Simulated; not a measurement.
## PtSeS (1T monolayer): band gap by G0W0 on LDA

Wanted: the fundamental gap of PtSeS (1T monolayer) with a many-body correction, and what it costs.

Calculated with an electronic-structure code; LDA, then G0W0 on it, plane waves, PAW.

Most raw output is cut from this account.

### 1. Starting point

The cell holds 3 atoms: 1 Pt, 1 S and 1 Se. Cell: a = 3.593 Å, b = 3.593 Å, c = 28.200 Å, α = 90.0°, β = 90.0°, γ = 120.0°. Vacuum lies along c.

The structure was relaxed with LDA. The runs that relaxed it are not among those shown. Spin-orbit coupling is left out unless a step names it. The Coulomb interaction is cut off across the vacuum.

### 2. The LDA band structure

Levels along a band path, at the cheap level, show where the edges lie and whether the meshes to come will hold them.

This step: DFT, LDA, plane waves, PAW; PAW set soft_1.

File input.yaml:

```yaml
crystal:
  lattice:
    - [3.5927882683, 0.0, 0.0]
    - [-1.7963941341, 3.1114459108, 0.0]
    - [0.0, 0.0, 28.2]
  atoms:
    - { symbol: Pt, position: [0.0, 0.0, 0.5023654273] }
    - { symbol: S, position: [0.3333333333, 0.6666666667, 0.5443988322] }
    - { symbol: Se, position: [0.6666666667, 0.3333333333, 0.4556011678] }
  periodic: [true, true, false]
kpoints:
  mp_grid: { grid: [6, 6, 1] }
  band_path:
    path:
      - [0, 0, 0]
      - [0.5, 0, 0]
      - [0.3333333333333, 0.3333333333333, 0]
      - [0, 0, 0]
    npoints: 10
hamiltonian:
  xc: lda
  pseudopotentials: { kind: paw, paw: { folder: soft_1 }, xc_functional: pbe }
scf:
  occupations: { method: fermi_dirac, width: 0.02 }
  n_extra_bands: 5
output:
  eigenvalues: true
  write_density: true
  write_potential: true
  elf: true
  volumetric_format: npy
```

On the command line:

```sh
dft run input.yaml --threads 4 --pin off --max-ram 17510MiB --backend cpu --events-out ev --progress --plain --runs-dir out
```

Wall time 4.8 s (4 threads of Arm Neoverse V2, shared host); peak memory 0.56 GiB; 18 s of CPU time.

This step gave:

```
filled bands                    : 20
gap                             : 1.503 eV
valence top at                  : k = (0.133, 0.133, 0.000)
conduction bottom at            : k = (0.250, 0.000, 0.000)
least direct gap                : 1.631 eV
cell height                     : 28.20 Å
thickness between outer atoms   : 2.504 Å
ionisation potential (top face) : 6.514 eV
electron affinity (top face)    : 5.011 eV
```

The gap is indirect, with the least direct gap 0.13 eV higher.

Electronic bands along the path, in eV, zero at the top of the highest nominally filled band:

```
  point  band 17  band 18  band 19  band 20  band 21  band 22  band 23  band 24
      Γ    -1.25    -0.66    -0.17    -0.17     3.21     3.21     4.81     5.55
halfway    -2.29    -0.65    -0.44    -0.20     1.50     2.73     5.75     6.22
      M    -2.43    -2.04    -2.01    -1.44     2.65     2.93     4.98     6.26
halfway    -2.63    -2.34    -1.35    -0.88     2.03     2.50     5.78     7.44
      K    -2.86    -2.32    -1.08    -0.79     1.67     2.18     6.46     8.39
halfway    -2.34    -0.95    -0.71    -0.02     1.83     2.01     6.36     6.73
      Γ    -1.25    -0.66    -0.17    -0.17     3.21     3.21     4.81     5.55
```

ELF in the ca plane at fractional y = 0.000, with atoms of Pt within 0.2 Å of it. It is the smooth field of the valence electrons, not physical close to the nuclei.

Values, 5 rows by 16 columns, each cell a mean:
```
0.00 0.00 0.00 0.00 0.00 0.01 0.06 0.25 0.50 0.44 0.17 0.02 0.00 0.00 0.00 0.00
0.00 0.00 0.00 0.00 0.00 0.08 0.39 0.52 0.32 0.37 0.47 0.20 0.02 0.00 0.00 0.00
0.00 0.00 0.00 0.00 0.01 0.16 0.60 0.63 0.29 0.43 0.65 0.37 0.04 0.00 0.00 0.00
0.00 0.00 0.00 0.00 0.00 0.05 0.27 0.42 0.35 0.35 0.35 0.12 0.01 0.00 0.00 0.00
0.00 0.00 0.00 0.00 0.00 0.00 0.04 0.25 0.55 0.50 0.16 0.01 0.00 0.00 0.00 0.00
```
Columns run along c (16.0 Å, from fractional 0.20 to 0.76 of the cell), rows up along a (3.6 Å). Atoms in or near the plane, at fractional coordinates: Pt at (0.50, 0.00).

Valence density in the ca plane at fractional y = 0.000, with atoms of Pt within 0.2 Å of it. It is the smooth field of the valence electrons, not physical close to the nuclei.

Ten steps, logarithmic in the rise over the least value, from '0' (0 e/Å³) to '9' (11 e/Å³), each cell a mean:
```
00000000000000001258998521000000000000000000
00000000000000011235775321000000000000000000
00000000000000012233343322100000000000000000
00000000000000122332222332100000000000000000
00000000000000123332222332100000000000000000
00000000000000112333333322100000000000000000
00000000000000011234554321100000000000000000
00000000000000001247887421000000000000000000
00000000000000001258998631000000000000000000
```
Columns run along c (16.0 Å, from fractional 0.24 to 0.81 of the cell), rows up along a (3.6 Å). Atoms in or near the plane, at fractional coordinates: Pt at (0.50, 0.00).

### 3. The quasiparticle correction

Now the one-shot GW correction: screening in the RPA, then the self-energy of the levels asked for. This step takes PAW set soft_1 files.

This step: G0W0 on LDA, plane waves, PAW; PAW set soft_1.

input.yaml, the sections that differ from step 2:

```yaml
kpoints:
  mp_grid: { grid: [6, 6, 1] }
scf:
  occupations: { method: fixed }
  convergence: { dr2_threshold: 1.0e-10 }
gw:
  n_empty_bands: 375
  ecut_chi: 65.0
  qp_bands: [v2, c2]
  qp_kpoints: band_edges
  screening: { model: contour_deformation }
# crystal, hamiltonian: as in step 2
# output: removed
```

Wall time 2.9 min (4 threads); peak memory 3.5 GiB; 11 min of CPU time.

Numbers from this step:

| Quantity | Value |
| --- | --- |
| bands summed | 395 |
| plane waves in the screening matrix | 391 |
| q-points in the mesh | 36 |
| G0W0 gap on the mesh | 2.644 eV |
| k of the valence top | 0.1667, 0.1667, 0 |
| k of the conduction bottom | 0.3333, 0.3333, 0 |
| starting gap on the mesh | 1.684 eV |
| Z at the valence top | 0.7090 |
| Z at the conduction bottom | 0.7182 |
| least direct G0W0 gap on the computed points | 2.792 eV |

The gap on the mesh goes from 1.68 eV to 2.64 eV, a correction of +0.96 eV. Between the two edge states, bare exchange in place of the xc potential would open the gap by 6.01 eV, and correlation takes back 5.05 eV. The start differs from the 1.50 eV found before because this mesh misses an edge.

Limits: finite bands, cutoff and mesh; coarse mesh for a sheet; no spin polarisation; d states lean on the start; no spin-orbit coupling. v1 is the top filled band, c1 the lowest empty one. Levels before and after the correction, in eV, zero at the valence-band top of each column:

```
           conduction bottom  valence top
Kohn-Sham               1.68         0.00
     G0W0               2.64         0.00
```

```
                        level  occupation  energy (eV)
Kohn-Sham  (0.167 0.167 0) v2           2       -0.697
Kohn-Sham  (0.167 0.167 0) v1           2        0.000
Kohn-Sham  (0.167 0.167 0) c1           0        1.850
Kohn-Sham  (0.167 0.167 0) c2           0        2.023
Kohn-Sham  (0.333 0.333 0) v2           2       -1.059
Kohn-Sham  (0.333 0.333 0) v1           2       -0.772
Kohn-Sham  (0.333 0.333 0) c1           0        1.684
Kohn-Sham  (0.333 0.333 0) c2           0        2.201
     G0W0  (0.167 0.167 0) v2           2       -0.688
     G0W0  (0.167 0.167 0) v1           2        0.000
     G0W0  (0.167 0.167 0) c1           0        2.808
     G0W0  (0.167 0.167 0) c2           0        3.015
     G0W0  (0.333 0.333 0) v2           2       -1.055
     G0W0  (0.333 0.333 0) v1           2       -0.771
     G0W0  (0.333 0.333 0) c1           0        2.644
     G0W0  (0.333 0.333 0) c2           0        3.202
```

How the two edges are built up, in eV (the quasiparticle level is the starting level plus Σx plus Σc less Vxc):

```
 run               edge  start      Σx     Σc     Vxc     Z     QP
G0W0        valence top  -6.18  -20.30   2.08  -18.08  0.71  -6.31
G0W0  conduction bottom  -4.49  -15.81  -2.97  -19.61  0.72  -3.67
```

### 4. Spin-orbit coupling

The many-body steps leave out spin-orbit coupling, so its effect is taken from a two-component run, with twice the bands.

This step: DFT, LDA with spin-orbit coupling, plane waves, PAW; PAW set soft_1.

File input.yaml:

```yaml
crystal:
  lattice:
    - [3.5927882683, 0.0, 0.0]
    - [-1.7963941341, 3.1114459108, 0.0]
    - [0.0, 0.0, 28.2]
  atoms:
    - { symbol: Pt, position: [0.0, 0.0, 0.5023654273] }
    - { symbol: S, position: [0.3333333333, 0.6666666667, 0.5443988322] }
    - { symbol: Se, position: [0.6666666667, 0.3333333333, 0.4556011678] }
  periodic: [true, true, false]
kpoints:
  mp_grid: { grid: [6, 6, 1] }
  band_path:
    path:
      - [0.0, 0.0, 0.0]
      - [0.5, 0.0, 0.0]
      - [0.3333333333, 0.3333333333, 0.0]
      - [0.1333333333, 0.1333333333, 0.0]
      - [0.25, 0.0, 0.0]
      - [0.2, 0.0, 0.0]
    npoints: 1
hamiltonian:
  xc: lda
  pseudopotentials: { kind: paw_fr, paw: { folder: soft_1 }, xc_functional: pbe }
scf:
  occupations: { method: fixed }
  n_extra_bands: 10
magnetization:
  noncollinear: true
  spin_orbit: true
output:
  eigenvalues: true
```

It took 16 s on 4 threads; peak memory 1.4 GiB.

This step gave:

* gap: 1.352 eV
* valence top at: k = (0.133, 0.133, 0.000)
* conduction bottom at: k = (0.250, 0.000, 0.000)
* least direct gap: 1.499 eV
* cell height: 28.20 Å
* thickness between outer atoms: 2.504 Å
* ionisation potential (top face): 6.370 eV
* electron affinity (top face): 5.017 eV

The gap stands −0.15 eV against LDA.

With spin-orbit coupling the LDA gap goes from 1.503 eV to 1.352 eV, a change of −0.150 eV, read at the same corners and edge points and on the mesh. Added to the G0W0 gap, 2.644 eV, it gives 2.493 eV.

### 5. Summary of results

| Item | Value |
| --- | --- |
| LDA gap | 1.50 eV, indirect |
| G0W0 gap on the mesh | 2.64 eV, from k = (0.167, 0.167, 0.000) to k = (0.333, 0.333, 0.000) |
| with the spin-orbit change | 2.49 eV |
| GW settings | 6×6×1 mesh, 375 empty bands, screening to 65 eV, PAW set soft_1 files |
| known limits | not at the basis limit; coarse mesh for a sheet; no spin polarisation; d states lean on the start |

**Reading.** The starting gap on the GW mesh lies 0.18 eV above that of the first step, which used other files or more points, so the gap over the zone is lower by roughly that much. The correction moves the gap on the mesh from 1.68 eV to 2.64 eV (+0.96 eV): the valence edge shifts by −0.13 eV and the conduction edge by +0.83 eV on the run's own scale; in a sheet such absolute shifts are far from their band limit. Z is 0.71 and 0.72 at the edges, as usual for well-defined quasiparticles. The GW step took 2.9 min, about 37 times the 4.8 s of the LDA step. The run is at finite bands, cutoff and mesh; with a second rung (174 bands and 36 eV gave 2.60 eV, 395 bands and 65 eV 2.64 eV), a line in one over the bands estimates the limit at 2.68 eV on this mesh. The mesh in the plane is coarse for a sheet; gap and any exciton binding can still move on denser ones. The runs have no spin polarisation. For a closed low-spin shell that is the natural state; where a d or f shell is open it is a constraint, and the gap is then not the crystal's own. With d states at the gap, one-shot GW leans hard on its start.

[Paths, hosts, dates, memory and timing lines, banners, echoed tables and standing remarks are left out of the program output.]

[Logs are printed without paths, hosts, clocks, repeated set-up lines and the standing remarks that a program may print on its own settings, such as how far it seeks lower states.]

[Runs of the session that timed out or met a known fault of the program may be left out.]

[Cells called generated may have been cut or substituted from an entry of the Crystallography Open Database or the Materials Project.]

[Hosts, paths, dates, database ids (printed as entryN), source tags and the programs' standing remarks are cut or masked in the printed files.]
